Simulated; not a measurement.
**How fast states decay through KYTeS**

A new crystal, KYTeS: structure, gap and complex bands. It is built by putting S for part of the Te in the KYTe2 structure of space group R-3m, with the volume rescaled by atomic radii. The parent structure comes from the Materials Project.

Main program and level: unnamed code; r2SCAN DFT, plane waves, PAW files, in the first sound run; inputs show where later runs differ.

The structure was built from a prototype and need not be the compound's stable phase.

**1. Starting point**

Symmetry: R3m, No. 160, trigonal system. Conventional cell: a = 4.381 Å, b = 4.381 Å, c = 23.879 Å, α = 90.00°, β = 90.00°, γ = 120.00°. K has 3 Te at 3.42 Å and 3 S at 3.42 Å nearest. Y has 3 Te at 3.03 Å and 3 S at 3.03 Å nearest. Nearest to S lie 3 Y at 3.03 Å and 3 K at 3.42 Å. Nearest to Te lie 3 Y at 3.03 Å and 3 K at 3.42 Å. It derives from KYTe2. S for part of the Te in the KYTe2 structure of space group R-3m. Farther neighbours and most contacts between anions are not listed.

As a file:

```
K Y S Te
1.0
     2.19060    1.26474    7.95962
    -2.19060    1.26474    7.95962
     0.00000   -2.52949    7.95962
K Y S Te
1 1 1 1
Cartesian
  0.0000 0.0000 11.9394
  0.0000 0.0000 0.0000
  0.0000 0.0000 6.2883
  0.0000 0.0000 17.5906
```

**2. Relaxing the new crystal**

The substituted atoms don't fit the parent's cell, so cell and atoms relax together. A small smearing keeps the run stable in case the gap closes on the way.

The input, input.yaml:

```yaml
crystal:
  lattice:
    - [2.1905996528, 1.2647432992, 7.9596205034]
    - [-2.1905996528, 1.2647432992, 7.9596205034]
    - [0.0, -2.5294865984, 7.9596205034]
  atoms:
    - { symbol: K, position: [0.5, 0.5, 0.5] }
    - { symbol: "Y", position: [0.0, 0.0, 0.0] }
    - { symbol: S, position: [0.26334175, 0.26334175, 0.26334175] }
    - { symbol: Te, position: [0.73665825, 0.73665825, 0.73665825] }
kpoints:
  mp_grid: { grid: [6, 6, 6] }
scf:
  occupations: { method: gaussian, width: 0.03 }
hamiltonian:
  xc: r2scan
output:
  forces: true
  stress: true
relax:
  f_tol: 0.02
  max_steps: 60
  cell: {}
```

The run is started by

```console
$ dft run input.yaml --threads 2 --pin off --max-ram 4096MiB --backend cpu --events-out ev --progress --plain --runs-dir out
```

Numbers of over 12 decimals in the logs are rounded to 6 here.

What it wrote:

```text
basis.fft_grid_basis auto: the FFT boxes are laid along the combinations [[1, 0, -1], [0, 1, -1], [0, 0, 1]] of the cell's own vectors, 4.381, 4.381 and 8.352 Å long. The dense box has 32×32×64 points. Along the cell's own vectors, as sized, it would have 64×64×64, 4.00 times as many. Of the 6 symmetry operations that the crystal satisfies within crystal.symmetry.tolerance (time reversal apart; of a slab, those that  [...]
Engine: dft, aarch64-unknown-linux-gnu
Pseudopotentials: kind: paw
Pseudopotential: K, paw, valence charge 9, recommended cutoff 500 eV (meta_gga), K.paw
Pseudopotential: Y, paw, valence charge 11, recommended cutoff 500 eV (meta_gga), Y.paw
Pseudopotential: S, paw, valence charge 6, recommended cutoff 500 eV (meta_gga), S.paw
Pseudopotential: Te, paw, valence charge 16, recommended cutoff 500 eV (meta_gga), Te.paw
Functional definition: r2SCAN
  parameter k0 = 0.174
  parameter k1 = 0.065
  parameter a1 = 4.9479
  exchange = r2scan_x(k0 = k0, k1 = k1, a1 = a1)
  correlation = r2scan_c
Crystal: 4 atoms, lattice volume = 132.315 Å³
Basis set: ecut = 500 eV, 3329 PW (Γ), FFT grids on a1−a3, a2−a3, a3, exchange–correlation on 128×128×256 points (64 copies of the dense FFT grid, shifted against one another)
Bands: 26, of which v1, the nominal top of the filled ones, is band 21 counted from 1 (20 counted from 0)
Symmetry: 6 space group operations
Space group: R3m (ITA 160), of the structure as read, at distance tolerance 5.1e-5 Å
k-points: 32 of 216 (time reversal used)
Non-local potential: K, projectors of the file, l = 0: 3, l = 1: 2, l = 2: 2
Non-local potential: Y, projectors of the file, l = 0: 3, l = 1: 2, l = 2: 2, l = 3: 1
Non-local potential: S, projectors of the file, l = 0: 2, l = 1: 2, l = 2: 2
Non-local potential: Te, projectors of the file, l = 0: 2, l = 1: 2, l = 2: 2, l = 3: 2
PAW form: soft (Blöchl's): semilocal exchange-correlation on the pseudo side does not see the compensation charge
PAW frozen core: K, regenerated for the run's functional (the file was generated under x = pbe(κ = 0.804, μ = 0.219515), c = pbe(β = 0.066725))
PAW frozen core: Y, regenerated for the run's functional (the file was generated under x = pbe(κ = 0.804, μ = 0.219515), c = pbe(β = 0.066725))
PAW frozen core: S, regenerated for the run's functional (the file was generated under x = pbe(κ = 0.804, μ = 0.219515), c = pbe(β = 0.066725))
PAW frozen core: Te, regenerated for the run's functional (the file was generated under x = pbe(κ = 0.804, μ = 0.219515), c = pbe(β = 0.066725))
PAW one-centre angular grid: K, 302 points (default); XC on 160 Gauss nodes
PAW one-centre angular grid: Y, 590 points (default); XC on 160 Gauss nodes
PAW one-centre angular grid: S, 302 points (default); XC on 160 Gauss nodes
PAW one-centre angular grid: Te, 590 points (default); XC on 160 Gauss nodes
Initial density: superposition of atomic densities (neutral atoms: chi_scale 0, normalization atom), corrected by the library's trained network
Initial wavefunctions: pseudopotential atomic-orbital guess
Functional: x = r2scan, c = r2scan; τ floored in thin density (d = 2e-4 eV/Å³)
SCF iter   1: F=—  HF=-13309.974676 eV  |F-HF|=—  |Δ(HF+E_count)|=         —  Δρ=4.23e-3  dr2=4.62e-2  dr2_τ=1.01e-2  ethr=1.77e-3  ⟨swp⟩=6.7  Hψ=3886  notcnv=0
preconditioner: auto → Resta (q_TF=auto, 2.253 Å⁻¹)  ε∞=3.1  [insulator: Δε(μ)=2.198 eV  Ē_g=10.524 eV  σ=0.030 eV  W_gap=1.00  n_scr=28 (ndim 8)  ℏωp=15.1 eV  f_vac=0.057  D(μ)=0.00/eV (n_scr^D=0)  ε∞_Penn≈3.1]
SCF iter   2: F=—  HF=-13310.000653 eV  |F-HF|=—  |Δ(HF+E_count)|=   2.60e-2  Δρ=2.17e-3  dr2=6.79e-3  dr2_τ=4.08e-4  ethr=1.10e-4  ⟨swp⟩=3.0  Hψ=1559  notcnv=0  defer=32
SCF iter   3: F=—  HF=-13310.000147 eV  |F-HF|=—  |Δ(HF+E_count)|=   5.07e-4  Δρ=6.05e-4  dr2=3.32e-4  dr2_τ=2.45e-5  ethr=1.62e-5  ⟨swp⟩=2.4  Hψ=1389  notcnv=0
automatic band count: iteration 3 solves 25 bands in place of 26: the levels show a gap, and the empty bands left out lie too high to hold charge; the band table lists the bands solved (type scf.n_extra_bands for more)
SCF iter   4: F=—  HF=-13310.000246 eV  |F-HF|=—  |Δ(HF+E_count)|=   9.93e-5  Δρ=1.40e-4  dr2=2.35e-5  dr2_τ=2.74e-6  ethr=7.90e-7  ⟨swp⟩=3.0  Hψ=1495  notcnv=0
SCF iter   5: F=—  HF=-13310.000371 eV  |F-HF|=—  |Δ(HF+E_count)|=   1.25e-4  Δρ=2.78e-5  dr2=1.13e-6  dr2_τ=1.10e-7  ethr=5.59e-8  ⟨swp⟩=2.0  Hψ=1312  notcnv=0
SCF iter   6: F=-13310.000372 eV  HF=-13310.000372 eV  |F-HF|=2.81e-8  |Δ(HF+E_count)|=   5.90e-7  Δρ=7.47e-6  dr2=8.85e-8  dr2_τ=8.26e-9  ethr=2.38e-10  ⟨swp⟩=5.6  Hψ=3192  notcnv=0
SCF 1 converged in 6 iterations: F = -13310.000372 eV  dr2 = 8.85e-8
  greatest PAW one-centre occupation: 0.997 electrons in one spin orbital (limit 2), on the Te atom at site 3 (counted from 0), in its partial waves of l = 2
relax step   1: F+E_penalty+E_count = -13310.00037160 eV  Δ(F+E_penalty+E_count) = +0.000e0 eV  max|allowed force component| = 2.093e0 eV/Å  Δτ_max = 0.0000 Å  P = -2.679 GPa  Ω = 132.315 Å³  (6 SCF iters, dr2 threshold 1.00e-7 eV, accepted)
Crystal: 4 atoms, lattice volume = 128.729 Å³
Basis set: ecut = 500 eV, 3203 PW (Γ), FFT grids on a1−a3, a2−a3, a3, exchange–correlation on 128×128×256 points (64 copies of the dense FFT grid, shifted against one another)
Initial density: handed on by an earlier stage of this run
Initial wavefunctions: those handed on with the density
iter 1 solved again at ethr=1.83e-4 eV; its pass at ethr=3.10e-3 eV (dr2=7.68e-2 eV) is discarded
SCF iter   1: F=—  HF=-13310.395234 eV  |F-HF|=—  |Δ(HF+E_count)|=         —  Δρ=7.89e-3  dr2=7.73e-2  dr2_τ=2.04e0  ethr=1.83e-4  ⟨swp⟩=1.6  Hψ=4953  notcnv=0
automatic band count: iteration 1 solves 25 bands in place of 26: the levels show a gap, and the empty bands left out lie too high to hold charge; the band table lists the bands solved (type scf.n_extra_bands for more)
preconditioner: auto → Resta (q_TF=auto, 2.264 Å⁻¹)  ε∞=3.2  [insulator: Δε(μ)=1.836 eV  Ē_g=10.240 eV  σ=0.030 eV  W_gap=1.00  n_scr=28 (ndim 8)  ℏωp=15.4 eV  f_vac=0.052  D(μ)=0.00/eV (n_scr^D=0)  ε∞_Penn≈3.2]
SCF iter   2: F=—  HF=-13310.367931 eV  |F-HF|=—  |Δ(HF+E_count)|=   2.73e-2  Δρ=4.23e-3  dr2=2.10e-2  dr2_τ=2.05e-3  ethr=1.83e-4  ⟨swp⟩=3.3  Hψ=1737  notcnv=0
SCF iter   3: F=—  HF=-13310.369168 eV  |F-HF|=—  |Δ(HF+E_count)|=   1.24e-3  Δρ=1.64e-3  dr2=4.34e-3  dr2_τ=2.69e-4  ethr=4.99e-5  ⟨swp⟩=2.0  Hψ=1139  notcnv=0
SCF iter   4: F=—  HF=-13310.370174 eV  |F-HF|=—  |Δ(HF+E_count)|=   1.01e-3  Δρ=3.37e-4  dr2=1.51e-4  dr2_τ=1.66e-5  ethr=1.03e-5  ⟨swp⟩=2.0  Hψ=1183  notcnv=0
[...]
Crystal: 4 atoms, lattice volume = 124.162 Å³
Basis set: ecut = 500 eV, 3143 PW (Γ), FFT grids on a1−a3, a2−a3, a3, exchange–correlation on 128×128×256 points (64 copies of the dense FFT grid, shifted against one another)
iter 1 solved again at ethr=2.22e-5 eV; its pass at ethr=3.10e-3 eV (dr2=9.31e-3 eV) is discarded
SCF iter   1: F=—  HF=-13310.377314 eV  |F-HF|=—  |Δ(HF+E_count)|=         —  Δρ=1.85e-3  dr2=9.49e-3  dr2_τ=8.71e-2  ethr=2.22e-5  ⟨swp⟩=2.3  Hψ=5187  notcnv=0
automatic band count: iteration 1 solves 25 bands in place of 26: the levels show a gap, and the empty bands left out lie too high to hold charge; the band table lists the bands solved (type scf.n_extra_bands for more)
preconditioner: auto → Resta (q_TF=auto, 2.277 Å⁻¹)  ε∞=3.2  [insulator: Δε(μ)=1.643 eV  Ē_g=10.450 eV  σ=0.030 eV  W_gap=1.00  n_scr=28 (ndim 8)  ℏωp=15.6 eV  f_vac=0.049  D(μ)=0.00/eV (n_scr^D=0)  ε∞_Penn≈3.2]
SCF iter   2: F=—  HF=-13310.414716 eV  |F-HF|=—  |Δ(HF+E_count)|=   3.74e-2  Δρ=9.67e-4  dr2=1.11e-3  dr2_τ=1.31e-4  ethr=2.22e-5  ⟨swp⟩=3.0  Hψ=1668  notcnv=0
SCF iter   3: F=—  HF=-13310.414743 eV  |F-HF|=—  |Δ(HF+E_count)|=   2.74e-5  Δρ=3.73e-4  dr2=1.82e-4  dr2_τ=8.30e-6  ethr=2.65e-6  ⟨swp⟩=2.0  Hψ=1116  notcnv=0
SCF iter   4: F=—  HF=-13310.414912 eV  |F-HF|=—  |Δ(HF+E_count)|=   1.69e-4  Δρ=8.58e-5  dr2=1.15e-5  dr2_τ=1.06e-6  ethr=4.33e-7  ⟨swp⟩=2.2  Hψ=1186  notcnv=0
SCF iter   5: F=—  HF=-13310.414919 eV  |F-HF|=—  |Δ(HF+E_count)|=   7.06e-6  Δρ=2.19e-5  dr2=5.22e-7  dr2_τ=8.68e-8  ethr=2.73e-8  ⟨swp⟩=2.1  Hψ=1228  notcnv=0
SCF iter   6: F=-13310.414920 eV  HF=-13310.414920 eV  |F-HF|=1.74e-8  |Δ(HF+E_count)|=   4.41e-7  Δρ=4.87e-6  dr2=3.36e-8  dr2_τ=3.12e-9  ethr=9.52e-10  ⟨swp⟩=5.0  Hψ=2859  notcnv=0
SCF 3 converged in 6 iterations: F = -13310.414920 eV  dr2 = 3.36e-8
relax step   3: F+E_penalty+E_count = -13310.41491995 eV  Δ(F+E_penalty+E_count) = -4.451e-2 eV  max|allowed force component| = 2.022e-1 eV/Å  Δτ_max = 0.0272 Å  P = -0.536 GPa  Ω = 124.162 Å³  energy of the carried Pulay correction = +1.020e-3 eV  (6 SCF iters, dr2 threshold 4.00e-7 eV, accepted)
[...]
relax step   4: F+E_penalty+E_count = -13310.42641146 eV  Δ(F+E_penalty+E_count) = -1.149e-2 eV  max|allowed force component| = 7.906e-2 eV/Å  Δτ_max = 0.0338 Å  P = +0.024 GPa  Ω = 122.095 Å³  energy of the carried Pulay correction = +1.289e-3 eV  (6 SCF iters, dr2 threshold 4.00e-7 eV, accepted)
[...]
relax step   5: F+E_penalty+E_count = -13310.42776923 eV  Δ(F+E_penalty+E_count) = -1.358e-3 eV  max|allowed force component| = 2.882e-2 eV/Å  Δτ_max = 0.0219 Å  P = +0.017 GPa  Ω = 121.657 Å³  energy of the carried Pulay correction = +1.347e-3 eV  (5 SCF iters, dr2 threshold 3.91e-7 eV, accepted)
[...]
relax step   6: F+E_penalty+E_count = -13310.42785217 eV  Δ(F+E_penalty+E_count) = -8.294e-5 eV  max|allowed force component| = 5.171e-3 eV/Å  Δτ_max = 0.0038 Å  P = -0.002 GPa  Ω = 121.816 Å³  energy of the carried Pulay correction = +1.326e-3 eV  (4 SCF iters, dr2 threshold 5.19e-8 eV, accepted)
Basis set: ecut = 500 eV, 3125 PW (Γ), FFT grids on a1−a3, a2−a3, a3, exchange–correlation on 128×128×240 points (64 copies of the dense FFT grid, shifted against one another)
Initial wavefunctions: pseudopotential atomic-orbital guess (no wavefunctions were taken with the density)
iter 1 solved again at ethr=1.93e-7 eV; its pass at ethr=3.10e-3 eV (dr2=8.10e-5 eV) is discarded
SCF iter   1: F=—  HF=-13310.426680 eV  |F-HF|=—  |Δ(HF+E_count)|=         —  Δρ=9.47e-5  dr2=1.09e-6  dr2_τ=8.89e-6  ethr=1.93e-7  ⟨swp⟩=4.0  Hψ=6320  notcnv=0
preconditioner: auto → Resta (q_TF=auto, 2.285 Å⁻¹)  ε∞=3.1  [insulator: Δε(μ)=1.649 eV  Ē_g=10.779 eV  σ=0.030 eV  W_gap=1.00  n_scr=28 (ndim 8)  ℏωp=15.8 eV  f_vac=0.048  D(μ)=0.00/eV (n_scr^D=0)  ε∞_Penn≈3.1]
SCF iter   2: F=—  HF=-13310.426680 eV  |F-HF|=—  |Δ(HF+E_count)|=   2.25e-7  Δρ=4.93e-5  dr2=2.94e-7  dr2_τ=4.58e-7  ethr=2.59e-9  ⟨swp⟩=2.0  Hψ=1504  notcnv=0
SCF iter   3: F=—  HF=-13310.426680 eV  |F-HF|=—  |Δ(HF+E_count)|=   9.19e-7  Δρ=2.16e-6  dr2=2.15e-9  dr2_τ=1.14e-9  ethr=6.99e-10  ⟨swp⟩=2.0  Hψ=1504  notcnv=0
SCF iter   4: F=—  HF=-13310.426680 eV  |F-HF|=—  |Δ(HF+E_count)|=   4.66e-9  Δρ=5.46e-7  dr2=2.39e-10  dr2_τ=4.01e-11  ethr=5.13e-12  ⟨swp⟩=2.0  Hψ=1504  notcnv=0
SCF iter   5: F=-13310.426680 eV  HF=-13310.426680 eV  |F-HF|=1.09e-11  |Δ(HF+E_count)|=  4.84e-10  Δρ=1.15e-7  dr2=1.79e-11  dr2_τ=2.40e-12  ethr=1.00e-12  ⟨swp⟩=5.0  Hψ=3424  notcnv=0
SCF 7 converged in 5 iterations: F = -13310.426680 eV  dr2 = 1.79e-11
relax step   7: F+E_penalty+E_count = -13310.42668049 eV  Δ(F+E_penalty+E_count) = +1.172e-3 eV  max|allowed force component| = 4.877e-3 eV/Å  Δτ_max = 0.0000 Å  P = -0.007 GPa  Ω = 121.816 Å³  stress off target by 2.68e-2 GPa  SCF on the basis re-selected at this cell (its energy is not comparable with the rows above)  (5 SCF iters)
basis re-selected at this cell: Δ(F+E_penalty+E_count) = +1.172e-3 eV, ΔP = -0.005 GPa vs the last step (what re-selecting the basis moved, of the pressure what is left beyond the Pulay correction that the steps carried, after the strain that the cell walked since its last selection, with what the two solves' SCF thresholds leave and, on support functions, any second-order correction that the steps lacked; it is no measure of the basis error at this ecutwfc). The dense FFT grid was sized anew with the basis: this SCF ran on 32×32×60 points, the steps before it on 32×32×64, so part of this shift can come from that change (see relax.cell in the input reference). [rest of the remark cut]
SCF converged after 5 iterations
Free energy (F): -13310.426680 eV
Harris-Foulkes:  -13310.426680 eV  (|F-HF|=1.09e-11)
Internal energy: -13310.426680 eV  (E = F + TS)
E sigma→0 (E₀):  -13310.426680 eV
Fermi energy:    7.348976 eV
--- Per-component energies (eV) ---
  E_band       = -532.594422
  E_kinetic    = 846.459577
  E_local      = -2968.789603  (includes V_loc(G=0)·N_el)
  E_nonlocal   = -220.037367
  E_hartree    = 1432.447644
  E_xc         = -511.298282
  E_vxc        = -617.266233  (∫ρ·V_xc dr)
  E_paw        = -8925.918578  (= ΣΔE_a)
  E_vpaw       = -472.207832  (= ΣTr[D̂ρ^β])
  E_aug_tail   = -0.000035  (compensation charges beyond the density's cutoff)
  E_vtau       = 34.351823  (kinetic-family band-sum trace: ∫τ·v_τ [+ j·A + Jᵃ·Aᵃ] dr)
  E_ewald      = -2963.114988
  E_core_change = -0.175050  (= ΣΔE_core)
  E_smearing   = -0.000000  (= −TS)
  E_closure    = -0.000000  (closes the sum)
  Σ components = -13310.426680   (vs F -13310.426680, Δ=0.00e0)
--- Forces (eV/Å), atoms counted from 1 ---
  atom   1  K      0.00000000     0.00000000    -0.00096629
  atom   2  Y     -0.00000000    -0.00000000     0.00106957
  atom   3  S     -0.00000000    -0.00000000     0.00476966
  atom   4  Te     0.00000000     0.00000000    -0.00487899
  max |Σ_I F_I| component: 6.05e-6 eV/Å
--- Stress (GPa, compression-positive) ---
        0.003430       0.000000      -0.000000
        0.000000       0.003430      -0.000000
       -0.000000      -0.000000      -0.026815
  P = ⅓ Tr σ = -0.0067 GPa (-0.067 kbar)
--- Relaxed structure (6 steps of the walk, 6 accepted, 1 SCFs on fresh bases) ---
  F+E_penalty+E_count = -13310.42668049 eV   max|allowed force component| = 4.877e-3 eV/Å   (the final SCF, on the basis selected at the relaxed cell)
  cell:  # Å, volume = 121.8155 Å³
    - [2.124179, 1.226396, 7.793446]
    - [-2.124179, 1.226396, 7.793446]
    - [0, -2.452791, 7.793446]
  atoms:
    - { symbol: K, position: [0.506869, 0.506869, 0.506869] }
    - { symbol: Y, position: [-0.00895269, -0.00895269, -0.00895269] }
    - { symbol: S, position: [0.265645, 0.265645, 0.265645] }
    - { symbol: Te, position: [0.736439, 0.736439, 0.736439] }
```

The job ended after 55 s (2 threads of Arm Neoverse V2, shared host; peak memory 0.68 GiB).

The steps of the relaxation:

| step | energy less that of the first step (eV) | largest force component (eV/Å) | pressure (GPa) | volume (Å³) |
| --- | --- | --- | --- | --- |
| 1 | 0.0000 | 2.0929 | -2.68 | 132.32 |
| 2 | -0.3700 | 0.2387 | -2.10 | 128.73 |
| 3 | -0.4145 | 0.2022 | -0.54 | 124.16 |
| 4 | -0.4260 | 0.0791 | 0.02 | 122.10 |
| 5 | -0.4274 | 0.0288 | 0.02 | 121.66 |
| 6 | -0.4275 | 0.0052 | 0.00 | 121.82 |
| 7* | -0.4263 | 0.0049 | -0.01 | 121.82 |

Relaxation steps marked * repeat the geometry before them on a plane-wave basis chosen anew for their cell, so energy and pressure can jump there.

Forces are held to the 6 operations that the run works with; a distortion that breaks them can't arise in this run.

| conventional cell, symmetrised | before | after | change |
| --- | --- | --- | --- |
| a (Å) | 4.381 | 4.248 | -3.0 % |
| b (Å) | 4.381 | 4.248 | -3.0 % |
| c (Å) | 23.879 | 23.380 | -2.1 % |
| volume (Å³/atom) | 33.08 | 30.45 | -7.9 % |

The atoms that moved most (Å, as changes of fractional coordinates times the final cell):

| atom | dx | dy | dz | length |
| --- | --- | --- | --- | --- |
| Y2 | 0.000 | 0.000 | -0.209 | 0.209 |
| K1 | 0.000 | 0.000 | 0.161 | 0.161 |
| S3 | 0.000 | 0.000 | 0.054 | 0.054 |
| Te4 | 0.000 | 0.000 | -0.005 | 0.005 |

The relaxed structure:

```xyz
4
Lattice="2.1242 1.2264 7.7934 -2.1242 1.2264 7.7934 0.0000 -2.4528 7.7934" Properties=species:S:1:pos:R:3 pbc="T T T"
K     0.0000    0.0000   11.8508
Y     0.0000    0.0000   -0.2093
S     0.0000    0.0000    6.2109
Te    0.0000    0.0000   17.2182
```

This step gave:

- free energy: -13310.4267 eV
- Fermi energy: 7.349 eV
- pressure: -0.006651 GPa

The largest force component on a free atom ends at 0.0049 eV/Å.

(Part 1 of 3 ends here.)

[Logs are printed without paths, hosts, clocks, repeated set-up lines and the standing remarks that a program may print on its own settings, such as how far it seeks lower states.]

[Hosts, paths, dates, database ids (printed as entryN), source tags and the programs' standing remarks are cut or masked in the printed files.]

[New means built here by substitution; the compound itself may be known and measured.]
